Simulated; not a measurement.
# Simulated STM of 1T-CoBrI, 2 layers, AA

Aim: Tersoff-Hamann images and vacuum spectra of 1T-CoBrI, 2 layers, AA.

Main program and level: unnamed code; plane-wave DFT, r2SCAN-D4, built-in PAW, in the first sound run; inputs show where later runs differ.

## Step 1: The structure

The cell holds 6 atoms: 2 I, 2 Co and 2 Br. Its edges and angles: a = 3.680 Å, b = 3.680 Å, c = 48.175 Å, α = 90.0°, β = 90.0°, γ = 120.0°. Vacuum lies along c.

## Step 2: Relaxation

The starting cell is a guess, so the in-plane lattice and the atoms are relaxed first, with the slab cut off from its images along the normal.

input.yaml reads:

```yaml
crystal:
  lattice:
    - [3.680201, 0.0, 0.0]
    - [-1.8401005, 3.187147557, 0.0]
    - [0.0, 0.0, 48.1752781445]
  atoms:
    - { symbol: I, position: [0.6666666667, 0.3333333333, 0.4109991839] }
    - { symbol: Co, position: [0.0, 0.0, 0.4423548984], spin: 3.0 }
    - { symbol: Br, position: [0.3333333333, 0.6666666667, 0.4662690064] }
    - { symbol: I, position: [0.6666666667, 0.3333333333, 0.5337309936] }
    - { symbol: Co, position: [0.0, 0.0, 0.5650867081], spin: 3.0 }
    - { symbol: Br, position: [0.3333333333, 0.6666666667, 0.5890008161] }
  periodic: [true, true, false]
magnetization:
  spin_polarized: true
kpoints:
  mp_grid: { grid: [9, 9, 1] }
hamiltonian:
  xc: r2scan
  dispersion: d4
scf:
  occupations: { method: fermi_dirac, width: 0.05 }
  convergence: { dr2_threshold: 1.0e-09 }
relax:
  f_tol: 0.015
  max_steps: 90
  cell: {}
output:
  write_potential: true
  write_density: true
  volumetric_format: npy
```

Started as:

```bash
> dft run input.yaml --threads 4 --pin off --max-ram 12288MiB --backend cpu --events-out ev --progress --plain --runs-dir out
```

Numbers of over 12 decimals in the logs are rounded to 6 here.

Output:

```text
Warning: relax.cell: scf.convergence.dr2_threshold = 1e-9 eV is looser than the 1.73892399159e-10 eV advised for a relaxation that steers and ends on the stress (1e-10 eV for each atom of the cell: 6, times the square of relax.cell.stress_2d_tol = 0.05 N/m over 18.6 Å (the atoms' height at the walk's start and 5 Å past either face), 2.692e-2 GPa, over a crystal's default 0.05). What an SCF threshold leaves in a stress goes as its square root, and in the free energy as the threshold itself, and one threshold admits the most on a small cell: [figures from the program's tests cut] Set scf.convergence.dr2_threshold to 1.73892399159e-10 eV or tighter. [rest of the remark cut]
Engine: dft, aarch64-unknown-linux-gnu
Pseudopotentials: kind: paw
Pseudopotential: I, paw, valence charge 17, recommended cutoff 500 eV (meta_gga), I.paw
Pseudopotential: Co, paw, valence charge 17, recommended cutoff 500 eV (meta_gga), Co.paw
Pseudopotential: Br, paw, valence charge 7, recommended cutoff 500 eV (meta_gga), Br.paw
Functional definition: r2SCAN
  parameter k0 = 0.174
  parameter k1 = 0.065
  parameter a1 = 4.9479
  exchange = r2scan_x(k0 = k0, k1 = k1, a1 = a1)
  correlation = r2scan_c
Crystal: 6 atoms, lattice volume = 565.064 Å³
Basis set: ecut = 500 eV, 14455 PW (Γ), exchange–correlation on 108×108×1440 points (64 copies of the dense FFT grid, shifted against one another)
Bands: 53, of which v1, the nominal top of the filled ones, is band 41 counted from 1 (40 counted from 0)
Symmetry: 6 space group operations
Space group: P3m1 (ITA 156), of the structure as read, at distance tolerance 8.3e-5 Å
Magnetic group: BNS 156.49 (UNI 1279), of the structure as read, at distance tolerance 8.3e-5 Å
k-points: 12 of 81 (time reversal used)
Non-local potential: I, projectors of the file, l = 0: 2, l = 1: 2, l = 2: 2, l = 3: 2
Non-local potential: Co, projectors of the file, l = 0: 3, l = 1: 2, l = 2: 3, l = 3: 1
Non-local potential: Br, projectors of the file, l = 0: 2, l = 1: 2, l = 2: 2
PAW form: soft (Blöchl's): semilocal exchange-correlation on the pseudo side does not see the compensation charge
PAW frozen core: I, regenerated for the run's functional (the file was generated under x = pbe(κ = 0.804, μ = 0.219515), c = pbe(β = 0.066725))
PAW frozen core: Co, regenerated for the run's functional (the file was generated under x = pbe(κ = 0.804, μ = 0.219515), c = pbe(β = 0.066725))
PAW frozen core: Br, regenerated for the run's functional (the file was generated under x = pbe(κ = 0.804, μ = 0.219515), c = pbe(β = 0.066725))
PAW one-centre angular grid: I, 590 points (default); XC on 160 Gauss nodes
PAW one-centre angular grid: Co, 590 points (default); XC on 160 Gauss nodes
PAW one-centre angular grid: Br, 302 points (default); XC on 160 Gauss nodes
Initial density: superposition of atomic densities (neutral atoms: chi_scale 0, normalization atom)
Starting moments: Σ|m| = 6 μB on 2 of 6 sites
Initial wavefunctions: pseudopotential atomic-orbital guess
Functional: x = r2scan, c = r2scan; τ floored in thin density (d = 2e-4 eV/Å³)
iter 1 solved again at ethr=8.86e-4 eV; its pass at ethr=3.10e-3 eV (dr2=7.26e-1 eV) is discarded
SCF iter   1: F=—  HF=-30903.407628 eV  |F-HF|=—  |Δ(HF+E_count)|=         —  Δρ=1.14e-2 (↑6.25e-3 ↓1.14e-2)  dr2=6.94e-1  dr2_τ=3.22e-2  dr2_m=2.14e-1  M=5.999 μB ∫|m|=6.042 μB  β_m=1.00  ethr=8.86e-4  ⟨swp⟩=4.8  Hψ=12843  notcnv=0
Mixer restart at iter 1: flushing history
preconditioner: auto → LDOS  [metal: Δε(μ)=0.021 eV  Ē_g=10.751 eV  σ=0.050 eV  W_gap=0.10  n_scr=48 (ndim 8)  ℏωp=10.6 eV  f_vac=0.743  D(μ)=10.74/eV (n_scr^D=28)]
spin=Collinear: LDOS preconditioning applied to the charge; magnetization (m = ρ↑ − ρ↓) channel mixes plain (no charge-response kernel on spin).
SCF iter   2: F=—  HF=-30904.599798 eV  |F-HF|=—  |Δ(HF+E_count)|=    1.19e0  Δρ=6.07e-3 (↑4.20e-3 ↓6.07e-3)  dr2=2.39e-1  dr2_τ=5.09e-3  dr2_m=1.43e-2  M=5.999 μB ∫|m|=6.118 μB  β_m=1.00  ethr=8.46e-4  ⟨swp⟩=4.3  Hψ=3328  notcnv=0  defer=101  κ⁻¹=1.0e0(r=1)
SCF iter   3: F=—  HF=-30906.882677 eV  |F-HF|=—  |Δ(HF+E_count)|=         —  Δρ=1.48e-2 (↑4.50e-3 ↓1.48e-2)  dr2=5.94e-1  dr2_τ=1.10e-2  dr2_m=2.06e-1  M=6.000 μB ∫|m|=6.166 μB  β_m=1.00  ethr=2.91e-4  ⟨swp⟩=4.2  Hψ=2899  notcnv=0  defer=145  κ⁻¹=1.0e0(r=1)
SCF iter   4: F=—  HF=-30906.686656 eV  |F-HF|=—  |Δ(HF+E_count)|=   1.96e-1  Δρ=1.20e-2 (↑1.85e-3 ↓1.20e-2)  dr2=7.74e-1  dr2_τ=3.46e-3  dr2_m=1.48e-1  M=5.815 μB ∫|m|=5.933 μB  β_m=1.00  ethr=6.10e-5  ⟨swp⟩=4.3  Hψ=3285  notcnv=0  defer=145  κ⁻¹=1.0e0(r=1)
SCF iter   5: F=—  HF=-30906.655246 eV  |F-HF|=—  |Δ(HF+E_count)|=   3.14e-2  Δρ=1.88e-3 (↑1.88e-3 ↓1.46e-3)  dr2=6.01e-2  dr2_τ=2.72e-3  dr2_m=3.50e-3  M=5.915 μB ∫|m|=6.059 μB  β_m=1.00  ethr=6.10e-5  ⟨swp⟩=4.1  Hψ=3274  notcnv=0  defer=139  κ⁻¹=3.5e-1(r=2)
SCF iter   6: F=—  HF=-30906.680375 eV  |F-HF|=—  |Δ(HF+E_count)|=   2.51e-2  Δρ=9.45e-4 (↑8.23e-4 ↓9.45e-4)  dr2=1.90e-2  dr2_τ=1.14e-4  dr2_m=1.60e-4  M=5.944 μB ∫|m|=6.075 μB  β_m=1.00  ethr=6.10e-5  ⟨swp⟩=2.3  Hψ=2036  notcnv=0  defer=139  κ⁻¹=2.0e-2(r=3)
SCF iter   7: F=—  HF=-30906.691784 eV  |F-HF|=—  |Δ(HF+E_count)|=   1.14e-2  Δρ=4.87e-4 (↑4.84e-4 ↓4.87e-4)  dr2=1.69e-3  dr2_τ=6.71e-5  dr2_m=7.21e-5  M=5.965 μB ∫|m|=6.093 μB  β_m=1.00  ethr=2.31e-5  ⟨swp⟩=2.8  Hψ=2229  notcnv=0  defer=139  κ⁻¹=2.2e-3(r=4)
SCF iter   8: F=—  HF=-30906.695895 eV  |F-HF|=—  |Δ(HF+E_count)|=   4.11e-3  Δρ=2.90e-4 (↑2.49e-4 ↓2.90e-4)  dr2=5.94e-4  dr2_τ=1.96e-5  dr2_m=1.05e-5  M=5.968 μB ∫|m|=6.093 μB  β_m=1.00  ethr=2.06e-6  ⟨swp⟩=3.0  Hψ=2670  notcnv=0  defer=139  κ⁻¹=7.1e-4(r=5)
SCF iter   9: F=—  HF=-30906.697986 eV  |F-HF|=—  |Δ(HF+E_count)|=   2.09e-3  Δρ=1.38e-4 (↑1.27e-4 ↓1.38e-4)  dr2=1.02e-4  dr2_τ=3.40e-6  dr2_m=3.61e-6  M=5.972 μB ∫|m|=6.096 μB  β_m=1.00  ethr=7.24e-7  ⟨swp⟩=2.8  Hψ=2579  notcnv=0  defer=139  κ⁻¹=6.0e-5(r=6)
SCF iter  10: F=—  HF=-30906.698487 eV  |F-HF|=—  |Δ(HF+E_count)|=   5.01e-4  Δρ=6.31e-5 (↑5.09e-5 ↓6.31e-5)  dr2=1.81e-5  dr2_τ=6.65e-7  dr2_m=4.70e-7  M=5.974 μB ∫|m|=6.098 μB  β_m=1.00  ethr=1.24e-7  ⟨swp⟩=3.0  Hψ=2669  notcnv=0  defer=139  κ⁻¹=1.0e-5(r=7)
SCF iter  11: F=—  HF=-30906.698554 eV  |F-HF|=—  |Δ(HF+E_count)|=   6.71e-5  Δρ=3.16e-5 (↑2.45e-5 ↓3.16e-5)  dr2=4.49e-6  dr2_τ=1.38e-7  dr2_m=1.21e-7  M=5.975 μB ∫|m|=6.099 μB  β_m=1.00  ethr=2.21e-8  ⟨swp⟩=2.9  Hψ=2514  notcnv=0  defer=139  κ⁻¹=1.7e-6(r=8)
[...]
SCF iter  13: F=—  HF=-30907.928738 eV  |F-HF|=—  |Δ(HF+E_count)|=   2.02e-5  Δρ=1.72e-5 (↑1.72e-5 ↓1.39e-5)  dr2=1.84e-6  dr2_τ=5.34e-8  dr2_m=4.28e-7  M=-0.000 μB ∫|m|=6.102 μB  β_m=0.30  ethr=8.46e-9  ⟨swp⟩=3.2  Hψ=2712  notcnv=0  defer=124  κ⁻¹=8.9e-7(r=7)
SCF iter  14: F=—  HF=-30907.928739 eV  |F-HF|=—  |Δ(HF+E_count)|=   1.41e-6  Δρ=9.43e-6 (↑9.43e-6 ↓4.85e-6)  dr2=2.07e-7  dr2_τ=1.63e-8  dr2_m=1.82e-7  M=-0.000 μB ∫|m|=6.102 μB  β_m=0.30  ethr=2.24e-9  ⟨swp⟩=3.0  Hψ=2478  notcnv=0  defer=124  κ⁻¹=1.1e-7(r=8)
SCF iter  15: F=—  HF=-30907.928741 eV  |F-HF|=—  |Δ(HF+E_count)|=   1.26e-6  Δρ=5.14e-6 (↑5.14e-6 ↓1.70e-6)  dr2=6.08e-8  dr2_τ=2.15e-9  dr2_m=5.62e-8  M=-0.000 μB ∫|m|=6.102 μB  β_m=0.30  ethr=2.53e-10  ⟨swp⟩=3.0  Hψ=2696  notcnv=0  defer=124  κ⁻¹=2.2e-7(r=8)
SCF iter  16: F=—  HF=-30907.928741 eV  |F-HF|=—  |Δ(HF+E_count)|=   4.12e-7  Δρ=2.82e-6 (↑2.82e-6 ↓1.14e-6)  dr2=2.46e-8  dr2_τ=7.76e-10  dr2_m=1.52e-8  M=-0.000 μB ∫|m|=6.102 μB  β_m=0.30  ethr=7.41e-11  ⟨swp⟩=3.0  Hψ=2689  notcnv=0  defer=124  κ⁻¹=6.8e-8(r=8)
SCF iter  17: F=—  HF=-30907.928741 eV  |F-HF|=—  |Δ(HF+E_count)|=   1.16e-7  Δρ=1.30e-6 (↑1.30e-6 ↓4.63e-7)  dr2=7.18e-9  dr2_τ=9.36e-11  dr2_m=3.45e-9  M=-0.000 μB ∫|m|=6.102 μB  β_m=0.30  ethr=3.00e-11  ⟨swp⟩=3.0  Hψ=2570  notcnv=0  defer=124  κ⁻¹=1.4e-7(r=8)
SCF iter  18: F=—  HF=-30907.928741 eV  |F-HF|=—  |Δ(HF+E_count)|=   1.82e-8  Δρ=4.04e-7 (↑3.92e-7 ↓4.04e-7)  dr2=8.99e-10  dr2_τ=1.58e-11  dr2_m=6.80e-10  M=-0.000 μB ∫|m|=6.102 μB  β_m=0.30  ethr=8.76e-12  ⟨swp⟩=3.2  Hψ=2635  notcnv=0  defer=124  κ⁻¹=8.8e-6(r=8)
iter 19 met the thresholds in force, and the SCF goes on: an eigenvalue changes by 3.76 meV, over its tolerance of 1.14 meV (output.eigenvalues, Limitations)
SCF iter  19: F=-30907.928741 eV  HF=-30907.928741 eV  |F-HF|=9.82e-11  |Δ(HF+E_count)|=   1.89e-9  Δρ=2.84e-7 (↑2.84e-7 ↓2.56e-7)  dr2=3.52e-10  dr2_τ=1.26e-11  dr2_m=3.26e-10  M=-0.000 μB ∫|m|=6.102 μB  β_m=0.37  ethr=1.10e-12  ⟨swp⟩=29.2  Hψ=11853  notcnv=0  κ⁻¹=1.6e-6(r=8)
SCF iter  20: F=-30907.928741 eV  HF=-30907.928741 eV  |F-HF|=1.53e-10  |Δ(HF+E_count)|=   1.39e-9  Δρ=1.28e-7 (↑1.28e-7 ↓8.96e-8)  dr2=1.49e-10  dr2_τ=1.40e-12  dr2_m=3.16e-11  M=-0.000 μB ∫|m|=6.102 μB  ethr=1.00e-12  ⟨swp⟩=10.3  Hψ=8297  notcnv=0
WARN: the starting moments were not kept: 1 of 2 ended reversed and 1 kept their direction, counting a site from 0.1 μB. The largest reversed, site 4 (counted from 0, in the order of the report's site_moments_mub), started with +3.0 μB and closes at -2.5e0 μB in its sphere. The net magnetisation is 3.6e-7 μB in size, at most 0.1 of the 6 μB that the starting moments add up to as vectors. The SCF closed on another mag [...]
SCF 6 converged in 20 iterations: F = -30907.928741 eV  dr2 = 1.49e-10
relax step   6: F+E_penalty+E_count = -30907.92874113 eV  Δ(F+E_penalty+E_count) = -1.249e-2 eV  max|allowed force component| = 1.002e-2 eV/Å  Δτ_max = 0.0000 Å  P = +0.003 N/m  Ω = 631.473 Å³  fix = [c, alpha, beta]  reactions: c +0.000 N/m  stress off target by 3.29e-3 N/m on what of the cell is left free  SCF on the basis re-selected at this cell (its energy is not comparable with the rows above)  (20 SCF iters)
basis re-selected at this cell: Δ(F+E_penalty+E_count) = -1.249e-2 eV, ΔP = +0.007 N/m vs the last step. This SCF's site moments differ from that step's: atom 1 holds +2.544 μB against -2.546 μB, the step's +2.546 μB with every moment reversed (atoms counted from 0, in the order in which the result lists its site moments). The energy, moments, forces and stress of the walk's end are this SCF's, and so is, where the r [...]
WARN: The output density's exchange-correlation potential varies sharply where the density is thin. Do not read a vacuum level from v_tot or v_xc, or from such a field of the output density. On a cell that repeats whose density bears no net charge and no dipole along the vacuum's axis use v_es (v_loc + v_h of the components); under efield.dipole_correction with no amplitude use v_es + v_field, which holds any externa [...]
SCF converged after 20 iterations
Stability not checked: this state was not tested for a lower state beside it, because the mixer in use, unlike msr1, does not test its closes by its own steps (another_mixer; see scf.mixing.algorithm and scf.lower_state_search)
an eigenvalue changed by more than its tolerance at an iteration that met the thresholds in force, so the SCF went on 1 time: the last check found none over its tolerance
Magnetization: -0.0000 μB (41.0000 up, 41.0000 down)
Absolute magnetization: 6.0971 μB (∫|ρ↑−ρ↓|, with the PAW one-centre terms)
Spin contamination: 3.0125 ħ² per cell (⟨S²⟩ above its minimum at these occupations)
Per-site moments (μB) at R_I (Å): [(0.158876, 1.141314), (2.544007, 1.080988), (0.129195, 1.080988), (-0.156347, 1.140670), (-2.545601, 1.081675), (-0.130519, 1.081675)]
Free energy (F): -30907.928741 eV
Harris-Foulkes:  -30907.928741 eV  (|F-HF|=1.53e-10)
Internal energy: -30907.928664 eV  (E = F + TS)
E sigma→0 (E₀):  -30907.928702 eV
Entropy (-TS):   -0.000077 eV (-0.013 meV/atom)
Fermi energy:    -5.540162 eV
--- Per-component energies (eV) ---
  E_band       = -2731.271874
  E_kinetic    = 1531.617322
  E_local      = -389916.925782  (includes V_loc(G=0)·N_el)
  E_nonlocal   = 896.167523
  E_hartree    = 193780.489590
  E_xc         = -1049.439988
  E_vxc        = -953.380945  (∫ρ·V_xc dr)
  E_paw        = -17276.668358  (= ΣΔE_a)
  E_vpaw       = -1905.346170  (= ΣTr[D̂ρ^β])
  E_aug_tail   = 0.000003  (compensation charges beyond the density's cutoff)
  E_vtau       = 55.617713  (kinetic-family band-sum trace: ∫τ·v_τ [+ j·A + Jᵃ·Aᵃ] dr)
  E_ewald      = 181128.135137
  E_disp       = -0.543418  (pairwise vdW)
  E_core_change = -0.760694  (= ΣΔE_core)
  E_smearing   = -0.000077  (= −TS)
  E_closure    = 0.000000  (closes the sum)
  Σ components = -30907.928741   (vs F -30907.928741, Δ=0.00e0)
--- Forces (eV/Å), atoms counted from 1 ---
  atom   1  I      0.00000000    -0.00000000     0.01002107
  atom   2  Co    -0.00000000    -0.00000000    -0.00060161
  atom   3  Br     0.00000000     0.00000000    -0.00288734
  atom   4  I      0.00000000    -0.00000000    -0.00452354
  atom   5  Co    -0.00000000    -0.00000000     0.00252199
  atom   6  Br     0.00000000     0.00000000    -0.00450092
  max |Σ_I F_I| component: 2.97e-5 eV/Å
--- 2D stress c σ (N/m, compression-positive) ---
        0.003293      -0.000000      -0.000000
       -0.000000       0.003293      -0.000000
       -0.000000      -0.000000       0.000000
  P = ½ c Tr σ = 0.0033 N/m
--- Band table (eV; the first three rows and the last of 24) ---
  k-point 0 ↑: bands = [... 37 lower, -6.4836, -6.4836, -6.1369, -6.1369, -4.7860, -3.5269, -3.5269, -2.1187, ... 8 higher]
  k-point 1 ↑: bands = [... 37 lower, -6.7350, -6.6503, -6.4126, -6.2203, -4.7026, -3.7878, -3.5996, -1.6740, ... 8 higher]
  k-point 2 ↑: bands = [... 37 lower, -7.0471, -6.8320, -6.3788, -6.3208, -4.6553, -3.9980, -3.7342, -1.2683, ... 8 higher]
  k-point 11 ↓: bands = [... 37 lower, -7.0360, -6.8615, -6.7547, -6.5693, -5.1514, -4.4251, -4.1303, -1.2609, ... 8 higher]
  the weakly bound empty levels are not read free of the cell's end (no_gap_told)
--- Relaxed structure (5 steps of the walk, 5 accepted, 1 SCFs on fresh bases) ---
  F+E_penalty+E_count = -30907.92874113 eV   max|allowed force component| = 1.002e-2 eV/Å   (the final SCF, on the basis selected at the relaxed cell)
  cell:  # Å, volume = 631.4730 Å³
    - [3.890451, 0, 0]
    - [-1.945226, 3.369229, 0]
    - [0, 0, 48.1752781445]
  atoms:
    - { symbol: I, position: [0.666667, 0.333333, 0.402840] }
    - { symbol: Co, position: [-1.6725085963061175e-18, -3.345017192612236e-18, 0.436375] }
    - { symbol: Br, position: [0.333333, 0.666667, 0.464396] }
    - { symbol: I, position: [0.666667, 0.333333, 0.536261] }
    - { symbol: Co, position: [1.3018394014465799e-18, 2.6036788028931597e-18, 0.569741] }
    - { symbol: Br, position: [0.333333, 0.666667, 0.597829] }
```

It took 9.3 min on 4 threads of Arm Neoverse V1, shared host; peak memory 3.1 GiB; 36 min of CPU time.

The steps of the relaxation:

```
step  energy less that of the first step (eV)  largest force component (eV/Å)  volume (Å³)
   1                                   0.0000                          2.2196       565.06
   2                                  -0.9056                          0.5866       582.20
   3                                  -1.1517                          0.4518       608.75
   4                                  -1.2141                          0.1191       635.89
   5                                  -1.2177                          0.0132       631.47
  6*                                  -1.2302                          0.0100       631.47
```

Relaxation steps marked * repeat the geometry before them on a plane-wave basis chosen anew for their cell, so energy and pressure can jump there.

The run keeps the 6 symmetry operations that it works with, so distortions that break them were not tested.

```
cell as run  before  after  change
      a (Å)   3.680  3.890  +5.7 %
      b (Å)   3.680  3.890  +5.7 %
```

The atoms that moved most (Å, along periodic axes as changes of fractional coordinates times the final cell, across vacuum about the mean position):

```
atom     dx     dy      dz  length
 Br6  0.000  0.000   0.425   0.425
  I1  0.000  0.000  -0.393   0.393
 Co2  0.000  0.000  -0.288   0.288
 Co5  0.000  0.000   0.224   0.224
  I4  0.000  0.000   0.122   0.122
 Br3  0.000  0.000  -0.090   0.090
```

The relaxed structure:

```xyz
6
Lattice="3.8905 0.0000 0.0000 -1.9452 3.3692 0.0000 0.0000 0.0000 48.1753" Properties=species:S:1:pos:R:3
I     1.9452    1.1231   19.4069
Co    0.0000    0.0000   21.0225
Br    0.0000    2.2462   22.3724
I     1.9452    1.1231   25.8345
Co    0.0000    0.0000   27.4474
Br    0.0000    2.2462   28.8006
```

Numbers from this step:

* site moments: 0.1589, 2.544, 0.1292, -0.1563, -2.546, -0.1305 μB

Site moment by atom:

```
atom  site moment (μB)
  I1              0.16
 Co2              2.54
 Br3              0.13
  I4             -0.16
 Co5             -2.55
 Br6             -0.13
```

The lattice constant a goes from 3.680 to 3.890 Å.

(Part 1 of 4 ends here.)

[Logs are printed without paths, hosts, clocks, repeated set-up lines and the standing remarks that a program may print on its own settings, such as how far it seeks lower states.]

[Hosts, paths, dates, database ids (printed as entryN), source tags and the programs' standing remarks are cut or masked in the printed files.]
